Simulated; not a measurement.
# RbH (model cell, started as wurtzite): the cell at rest

Wanted: the relaxed cell of RbH (model cell, started as wurtzite).

Method: DFT PBEsol, scalar-relativistic, plane waves, PAW.

The structure was built from a prototype and need not be the compound's stable phase.

**1. Set-up**

The structure is hexagonal, space group P6_3mc (No. 186). The conventional cell has a = 4.482 Å, b = 4.482 Å, c = 7.319 Å, α = 90.00°, β = 90.00°, γ = 120.00°. Rb has 4 H at 2.74 Å nearest. Nearest to H lie 4 Rb at 2.74 Å. Farther neighbours are not listed.

**2. Probe on a coarse mesh**

First a cheap look: the gap decides the mesh and the occupations, the pressure tells how far the cell has to move.

input.yaml reads:

```yaml
crystal:
  lattice:
    - [4.48224, 0.0, 0.0]
    - [-2.24112, 3.88173, 0.0]
    - [0.0, 0.0, 7.3195]
  atoms:
    - { symbol: Rb, position: [0.333333, 0.666667, 0.0] }
    - { symbol: Rb, position: [0.666667, 0.333333, 0.5] }
    - { symbol: H, position: [0.333333, 0.666667, 0.375] }
    - { symbol: H, position: [0.666667, 0.333333, 0.875] }
kpoints:
  mp_grid: { grid: [6, 6, 4] }
hamiltonian:
  xc: pbesol
scf:
  occupations: { method: gaussian, width: 0.1 }
output:
  forces: true
  stress: true
  eigenvalues: true
```

Command:

```bash
> dft run input.yaml --threads 4 --pin off --max-ram 7168MiB --backend cpu --events-out ev --progress --plain --runs-dir out
```

Numbers of over 12 decimals in the logs are rounded to 6 here.

Log:

```text
[...]
P = ⅓ Tr σ = 0.6683 GPa (6.683 kbar)
--- Band table (eV; the first three rows and the last of 21) ---
  k-point 0: bands = [... 6 lower, -8.6409, -8.6339, -0.2830, 0.8632, 4.9308, 6.4252, 7.6006, 7.6006]
  k-point 1: bands = [... 6 lower, -8.6470, -8.6470, -0.1048, 0.7161, 4.9198, 5.8574, 7.5559, 7.5559]
  k-point 2: bands = [... 6 lower, -8.6617, -8.6617, 0.3192, 0.3192, 5.1776, 5.1776, 7.6204, 7.6204]
  k-point 20: bands = [... 6 lower, -8.6940, -8.6940, 1.2069, 1.2069, 5.3565, 5.3565, 5.5621, 5.5621]
[key lines of the parts left out:]
SCF converged after 6 iterations
Free energy (F): -6465.648140 eV
Fermi energy:    2.964071 eV
```

Elapsed: 2 s, on 4 threads of Intel Xeon Platinum 8488C (Sapphire Rapids), shared host; peak memory 0.44 GiB; 3.7 s of CPU time.

Numbers from this step:

```yaml
pressure: 0.6683 GPa
gap_on_the_k_mesh: 3.439 eV
volume_per_atom: 31.84 Å³
direct_gap_on_mesh: 3.468 eV
```

The coarse mesh shows a gap of 3.44 eV and a pressure of 0.7 GPa.

**3. Bringing the structure to rest**

Harmonic phonons are second derivatives at a point where the forces vanish, and they are wanted at zero stress, so atoms and cell are relaxed first.

Changes to input.yaml since step 2:

```diff
@@ -15,3 +15,3 @@
 scf:
-  occupations: { method: gaussian, width: 0.1 }
+  occupations: { method: gaussian, width: 0.02 }
 output:
@@ -20 +20,6 @@
   eigenvalues: true
+relax:
+  adjacent_minimum: "off"
+  f_tol: 0.005
+  max_steps: 80
+  cell: { stress_tol: 0.05 }
```

Log:

```text
[...]
Crystal: 4 atoms, lattice volume = 127.351 Å³
Basis set: ecut = 420 eV, 2539 PW (Γ), exchange–correlation on 60×60×100 points (8 copies of the dense FFT grid, shifted against one another)
Bands: 14, of which v1, the nominal top of the filled ones, is band 10 counted from 1 (9 counted from 0)
Symmetry: 12 space group operations
[...]
k-points: 21 of 144 (time reversal used)
[...]
SCF iter   1: F=—  HF=-6465.651644 eV  |F-HF|=—  |Δ(HF+E_count)|=         —  Δρ=3.53e-3  dr2=1.57e-2  ethr=1.77e-3  ⟨swp⟩=8.1  Hψ=2007  notcnv=0
[...]
SCF iter   6: F=-6465.648140 eV  HF=-6465.648140 eV  |F-HF|=4.43e-9  |Δ(HF+E_count)|=   1.40e-7  Δρ=1.33e-6  dr2=2.94e-9  ethr=2.15e-10  ⟨swp⟩=3.5  Hψ=1426  notcnv=0
SCF 1 converged in 6 iterations: F = -6465.648140 eV  dr2 = 2.94e-9
[...]
relax step   1: F+E_penalty+E_count = -6465.64813991 eV  Δ(F+E_penalty+E_count) = +0.000e0 eV  max|allowed force component| = 2.318e-2 eV/Å  Δτ_max = 0.0000 Å  P = +0.668 GPa  Ω = 127.351 Å³  (6 SCF iters, dr2 threshold 1.00e-7 eV, accepted)
Crystal: 4 atoms, lattice volume = 132.778 Å³
Basis set: ecut = 420 eV, 2623 PW (Γ), exchange–correlation on 60×60×100 points (8 copies of the dense FFT grid, shifted against one another)
[...]
iter 1 solved again at ethr=3.77e-5 eV; its pass at ethr=3.10e-3 eV (dr2=7.54e-3 eV) is discarded
[...]
SCF iter   5: F=-6465.666134 eV  HF=-6465.666133 eV  |F-HF|=2.33e-7  |Δ(HF+E_count)|=   7.55e-6  Δρ=7.66e-6  dr2=9.26e-8  ethr=2.00e-9  ⟨swp⟩=8.4  Hψ=1878  notcnv=0
SCF 2 converged in 5 iterations: F = -6465.666134 eV  dr2 = 9.26e-8
relax step   2: F+E_penalty+E_count = -6465.66613361 eV  Δ(F+E_penalty+E_count) = -1.799e-2 eV  max|allowed force component| = 8.431e-3 eV/Å  Δτ_max = 0.0197 Å  P = +0.225 GPa  Ω = 132.778 Å³  energy of the carried Pulay correction = -8.074e-4 eV  (5 SCF iters, dr2 threshold 4.00e-7 eV, accepted)
Crystal: 4 atoms, lattice volume = 136.659 Å³
Basis set: ecut = 420 eV, 2671 PW (Γ), exchange–correlation on 60×60×100 points (8 copies of the dense FFT grid, shifted against one another)
[...]
SCF iter   5: F=-6465.672554 eV  HF=-6465.672554 eV  |F-HF|=6.38e-8  |Δ(HF+E_count)|=   4.52e-6  Δρ=6.67e-6  dr2=6.98e-8  ethr=1.57e-9  ⟨swp⟩=8.3  Hψ=1828  notcnv=0
SCF 3 converged in 5 iterations: F = -6465.672554 eV  dr2 = 6.98e-8
relax step   3: F+E_penalty+E_count = -6465.67255401 eV  Δ(F+E_penalty+E_count) = -6.420e-3 eV  max|allowed force component| = 1.037e-2 eV/Å  Δτ_max = 0.0208 Å  P = -0.059 GPa  Ω = 136.659 Å³  energy of the carried Pulay correction = -1.364e-3 eV  (5 SCF iters, dr2 threshold 3.13e-7 eV, accepted)
[... from here on, the SCF cycles and remarks between the steps are left out ...]
relax step   4: F+E_penalty+E_count = -6465.68109010 eV  Δ(F+E_penalty+E_count) = -8.536e-3 eV  max|allowed force component| = 4.112e-4 eV/Å  Δτ_max = 0.0537 Å  P = -0.022 GPa  Ω = 135.137 Å³  energy of the carried Pulay correction = -1.148e-3 eV  (5 SCF iters, dr2 threshold 1.42e-7 eV, accepted)
relax step   5: F+E_penalty+E_count = -6465.69558033 eV  Δ(F+E_penalty+E_count) = -1.449e-2 eV  max|allowed force component| = 6.488e-2 eV/Å  Δτ_max = 0.0484 Å  P = -0.028 GPa  Ω = 133.110 Å³  energy of the carried Pulay correction = -8.557e-4 eV  (5 SCF iters, dr2 threshold 1.73e-7 eV, accepted)
relax step   6: F+E_penalty+E_count = -6465.74081528 eV  Δ(F+E_penalty+E_count) = -4.523e-2 eV  max|allowed force component| = 6.069e-2 eV/Å  Δτ_max = 0.1353 Å  P = -0.157 GPa  Ω = 130.336 Å³  energy of the carried Pulay correction = -4.482e-4 eV  (5 SCF iters, dr2 threshold 2.63e-7 eV, accepted)
relax step   7: F+E_penalty+E_count = -6465.79285156 eV  Δ(F+E_penalty+E_count) = -5.204e-2 eV  max|allowed force component| = 3.880e-2 eV/Å  Δτ_max = 0.1344 Å  P = -0.111 GPa  Ω = 126.488 Å³  energy of the carried Pulay correction = +1.316e-4 eV  (5 SCF iters, dr2 threshold 4.00e-7 eV, accepted)
relax step   8: F+E_penalty+E_count = -6465.75942063 eV  Δ(F+E_penalty+E_count) = +3.343e-2 eV  max|allowed force component| = 1.680e-1 eV/Å  Δτ_max = 0.1310 Å  P = +0.458 GPa  Ω = 121.701 Å³  energy of the carried Pulay correction = +8.778e-4 eV  (6 SCF iters, dr2 threshold 2.80e-7 eV, rejected (line search))
relax step   9: F+E_penalty+E_count = -6465.79884991 eV  Δ(F+E_penalty+E_count) = -5.998e-3 eV  max|allowed force component| = 4.864e-3 eV/Å  Δτ_max = 0.0407 Å  P = -0.007 GPa  Ω = 125.013 Å³  energy of the carried Pulay correction = +3.585e-4 eV  (8 SCF iters, accepted)
relax step  10: F+E_penalty+E_count = -6465.79861370 eV  Δ(F+E_penalty+E_count) = +2.362e-4 eV  max|allowed force component| = 1.036e-2 eV/Å  Δτ_max = 0.0141 Å  P = -0.012 GPa  Ω = 125.064 Å³  energy of the carried Pulay correction = +3.506e-4 eV  (6 SCF iters, rejected (line search))
relax step  11: F+E_penalty+E_count = -6465.79892729 eV  Δ(F+E_penalty+E_count) = -7.738e-5 eV  max|allowed force component| = 7.537e-5 eV/Å  Δτ_max = 0.0045 Å  P = +0.007 GPa  Ω = 124.858 Å³  energy of the carried Pulay correction = +3.825e-4 eV  (7 SCF iters, accepted)
Basis set: ecut = 420 eV, 2449 PW (Γ), exchange–correlation on 72×72×80 points (8 copies of the dense FFT grid, shifted against one another)
[...]
SCF iter   6: F=-6465.802556 eV  HF=-6465.802556 eV  |F-HF|=9.09e-12  |Δ(HF+E_count)|=  8.00e-10  Δρ=3.49e-8  dr2=1.12e-12  ethr=1.00e-12  ⟨swp⟩=5.5  Hψ=1184  notcnv=0
SCF 12 converged in 6 iterations: F = -6465.802556 eV  dr2 = 1.12e-12
relax step  12: F+E_penalty+E_count = -6465.80255572 eV  Δ(F+E_penalty+E_count) = -3.628e-3 eV  max|allowed force component| = 7.516e-5 eV/Å  Δτ_max = 0.0000 Å  P = +0.026 GPa  Ω = 124.858 Å³  stress off target by 3.94e-2 GPa  SCF on the basis re-selected at this cell (its energy is not comparable with the rows above)  (6 SCF iters)
basis re-selected at this cell: Δ(F+E_penalty+E_count) = -3.628e-3 eV, ΔP = +0.019 GPa vs the last step (what re-selecting the basis moved, of the pressure what is left beyond the Pulay correction that the steps carried, after the strain that the cell walked since its last selection, with what the two solves' SCF thresholds leave and, on support functions, any second-order correction that the steps lacked; it is no measure of the basis error at this ecutwfc). The dense FFT grid was sized anew with the basis: this SCF ran on 36×36×40 points, the steps before it on 30×30×50, so part of this shift can come from that change (see relax.cell in the input reference). [rest of the remark cut]
SCF converged after 6 iterations
Free energy (F): -6465.802556 eV
[...]
Internal energy: -6465.802556 eV  (E = F + TS)
E sigma→0 (E₀):  -6465.802556 eV
Fermi energy:    2.971730 eV
[...]
--- Forces (eV/Å), atoms counted from 1 ---
  atom   1  Rb    -0.00000000    -0.00000000     0.00007513
  atom   2  Rb     0.00000000     0.00000000     0.00007513
  atom   3  H     -0.00000000     0.00000000    -0.00007519
  atom   4  H     -0.00000000    -0.00000000    -0.00007519
  max |Σ_I F_I| component: 1.30e-7 eV/Å
--- Stress (GPa, compression-positive) ---
        0.039432      -0.000000       0.000000
       -0.000000       0.039432       0.000000
        0.000000       0.000000      -0.000550
  P = ⅓ Tr σ = 0.0261 GPa (0.261 kbar)
--- Band table (eV; the first three rows and the last of 21) ---
  k-point 0: bands = [... 6 lower, -8.6148, -8.4938, -0.2559, 0.8463, 6.4364, 6.9738, 6.9738, 7.0208]
  k-point 1: bands = [... 6 lower, -8.6379, -8.5813, 0.0486, 0.8807, 6.3945, 6.4599, 6.7626, 6.7626]
  k-point 2: bands = [... 6 lower, -8.6936, -8.6936, 0.6422, 0.6422, 6.1513, 6.1513, 6.8066, 6.8066]
  k-point 20: bands = [... 6 lower, -8.5365, -8.5365, 1.3944, 1.3944, 5.3788, 5.3788, 5.5085, 5.5085]
--- Relaxed structure (11 steps of the walk, 9 accepted, 1 SCFs on fresh bases) ---
  F+E_penalty+E_count = -6465.80255572 eV   max|allowed force component| = 7.516e-5 eV/Å   (the final SCF, on the basis selected at the relaxed cell)
  cell:  # Å, volume = 124.8578 Å³
    - [4.946506, 0, 0]
    - [-2.473253, 4.283800, -6.564986348813109e-18]
    - [0, -1.2379118239161455e-17, 5.892343]
  atoms:
    - { symbol: Rb, position: [0.333333, 0.666667, -0.062509] }
    - { symbol: Rb, position: [0.666667, 0.333333, 0.437491] }
    - { symbol: H, position: [0.333333, 0.666667, 0.437509] }
    - { symbol: H, position: [0.666667, 0.333333, 0.937509] }
```

Run time: 10 s. Hardware: 4 threads; peak memory 0.48 GiB.

The steps of the relaxation:

```
step  energy less that of the first step (eV)  largest force component (eV/Å)  pressure (GPa)  volume (Å³)
   1                                   0.0000                          0.0232            0.67       127.35
   2                                  -0.0180                          0.0084            0.22       132.78
   3                                  -0.0244                          0.0104           -0.06       136.66
   4                                  -0.0329                          0.0004           -0.02       135.14
   5                                  -0.0474                          0.0649           -0.03       133.11
   6                                  -0.0927                          0.0607           -0.16       130.34
   7                                  -0.1447                          0.0388           -0.11       126.49
   8                                  -0.1113                          0.1680            0.46       121.70
   9                                  -0.1507                          0.0049           -0.01       125.01
  10                                  -0.1505                          0.0104           -0.01       125.06
  11                                  -0.1508                          0.0001            0.01       124.86
 12*                                  -0.1544                          0.0001            0.03       124.86
```

Relaxation steps marked * repeat the geometry before them on a plane-wave basis chosen anew for their cell, so energy and pressure can jump there. Relaxation steps 8, 10 were tried and not accepted.

The run keeps the 12 symmetry operations that it works with, so distortions that break them were not tested.

```
     cell as run  before  after   change
           a (Å)   4.482  4.947  +10.4 %
           b (Å)   4.482  4.947  +10.4 %
           c (Å)   7.319  5.892  -19.5 %
volume (Å³/atom)   31.84  31.21   -2.0 %
```

The atoms that moved most (Å, as changes of fractional coordinates times the final cell):

```
atom     dx     dy      dz  length
  H3  0.000  0.000   0.368   0.368
 Rb2  0.000  0.000  -0.368   0.368
 Rb1  0.000  0.000  -0.368   0.368
  H4  0.000  0.000   0.368   0.368
```

Final coordinates:

```cif
data_structure
_symmetry_space_group_name_H-M 'P 1'
_symmetry_Int_Tables_number 1
_cell_length_a 4.9465
_cell_length_b 4.9465
_cell_length_c 5.8923
_cell_angle_alpha 90.000
_cell_angle_beta 90.000
_cell_angle_gamma 120.000
_cell_volume 124.86
loop_
_atom_site_label
_atom_site_type_symbol
_atom_site_fract_x
_atom_site_fract_y
_atom_site_fract_z
_atom_site_occupancy
Rb1 Rb 0.33333 0.66667 0.93749 1
Rb2 Rb 0.66667 0.33333 0.43749 1
H3 H 0.33333 0.66667 0.43751 1
H4 H 0.66667 0.33333 0.93751 1
```

Numbers from this step:

- pressure: 0.02610 GPa
- gap on the k-mesh: 3.155 eV
- volume per atom: 31.21 Å³
- direct gap on mesh: 3.331 eV

In this step the volume went from 31.84 to 31.21 Å³/atom.

**4. Tight relaxation**

Phonons need a cell at rest on their own settings, so the relaxation is repeated with tight tolerances on forces and stress on the k mesh and occupations of the first response run.

input.yaml reads:

```yaml
crystal:
  lattice:
    - [4.9465056039, 0.0, 0.0]
    - [-2.4732528019, 4.2837995129, 0.0]
    - [0.0, 0.0, 5.8923430901]
  atoms:
    - { symbol: Rb, position: [0.3333333333, 0.6666666667, -0.0625090824] }
    - { symbol: Rb, position: [0.6666666667, 0.3333333333, 0.4374909176] }
    - { symbol: H, position: [0.3333333333, 0.6666666667, 0.4375090824] }
    - { symbol: H, position: [0.6666666667, 0.3333333333, 0.9375090824] }
kpoints:
  mp_grid: { grid: [6, 6, 4] }
hamiltonian:
  xc: pbesol
scf:
  occupations: { method: fixed }
output:
  forces: true
  stress: true
  eigenvalues: true
relax:
  adjacent_minimum: "off"
  f_tol: 0.001
  max_steps: 60
  cell: { stress_tol: 0.01 }
```

Log:

```text
[...]
Crystal: 4 atoms, lattice volume = 124.858 Å³
Basis set: ecut = 420 eV, 2449 PW (Γ), exchange–correlation on 72×72×80 points (8 copies of the dense FFT grid, shifted against one another)
Bands: 14, of which v1, the nominal top of the filled ones, is band 10 counted from 1 (9 counted from 0)
Symmetry: 24 space group operations
[...]
--- Relaxed structure (3 steps of the walk, 3 accepted, 1 SCFs on fresh bases) ---
[...]
cell:  # Å, volume = 125.2152 Å³
    - [4.954580, -2.8914686155849294e-11, 0.0]
    - [-2.477290, 4.290792, 0.0]
    - [0.0, 0.0, 5.889964]
  atoms:
    - { symbol: Rb, position: [0.333333, 0.666667, -0.062500] }
    - { symbol: Rb, position: [0.666667, 0.333333, 0.4375] }
    - { symbol: H, position: [0.333333, 0.666667, 0.4375] }
    - { symbol: H, position: [0.666667, 0.333333, 0.937500] }
[key lines of the parts left out:]
SCF converged after 6 iterations
Free energy (F): -6465.802610 eV
Fermi energy:    1.378820 eV
P = ⅓ Tr σ = -0.0005 GPa (-0.005 kbar)
```

Elapsed: 2.1 s, on 4 threads; peak memory 0.44 GiB.

Step by step:

```
step  energy less that of the first step (eV)  largest force component (eV/Å)  pressure (GPa)  volume (Å³)
   1                                   0.0000                          0.0000            0.03       124.86
   2                                   0.0000                          0.0000            0.01       125.06
   3                                   0.0000                          0.0000            0.00       125.22
  4*                                  -0.0001                          0.0000            0.00       125.22
```

Relaxation steps marked * repeat the geometry before them on a plane-wave basis chosen anew for their cell, so energy and pressure can jump there.

Forces are held to the 24 operations that the run works with; a distortion that breaks them can't arise in this run.

```
conventional cell, symmetrised  before  after  change
                         a (Å)   4.947  4.955  +0.2 %
                         b (Å)   4.947  4.955  +0.2 %
                         c (Å)   5.892  5.890  -0.0 %
              volume (Å³/atom)   31.21  31.30  +0.3 %
```

The relaxed structure:

```xyz
4
Lattice="4.9546 0.0000 0.0000 -2.4773 4.2908 0.0000 0.0000 0.0000 5.8900" Properties=species:S:1:pos:R:3 pbc="T T T"
Rb    0.0000    2.8605   -0.3681
Rb    2.4773    1.4303    2.5769
H     0.0000    2.8605    2.5769
H     2.4773    1.4303    5.5218
```

This step gave:

```
pressure           : -4.55e-4 GPa
gap on the k-mesh  : 3.152 eV
volume per atom    : 31.30 Å³
direct gap on mesh : 3.330 eV
```

The forces vanish by symmetry and the pressure is 0.000 GPa, within the tolerances set. The cell now holds 31.30 Å³/atom. Within 0.01 Å the structure now has space group P6_3/mmc, not the P6_3mc of the start.

**5. Summary of results**

```json
{
  "space group after relaxation (within 0.01 Å)": "P6_3/mmc",
  "lattice constant a": "4.955 Å",
  "lattice constant b": "4.955 Å",
  "lattice constant c": "5.890 Å",
  "volume per atom": "31.3 Å³",
  "gap on the k-mesh": "3.15 eV"
}
```

**Reading.** The forces vanish by symmetry and the pressure is 0.000 GPa, within the tolerances set. The cell now holds 31.30 Å³/atom. Within 0.01 Å the structure now has space group P6_3/mmc, not the P6_3mc of the start. The relaxation keeps the symmetry of its start, so it says nothing on stability against lower symmetry. The relaxed cell left the space group of the starting entry, even within 0.1 Å, so it may not be the phase that the entry, or a measurement on it, describes. The starting cell was built on a prototype and not taken from a measurement, so the phase need not exist.

[Logs are printed without paths, hosts, clocks, repeated set-up lines and the standing remarks that a program may print on its own settings, such as how far it seeks lower states.]

[Hosts, paths, dates, database ids (printed as entryN), source tags and the programs' standing remarks are cut or masked in the printed files.]
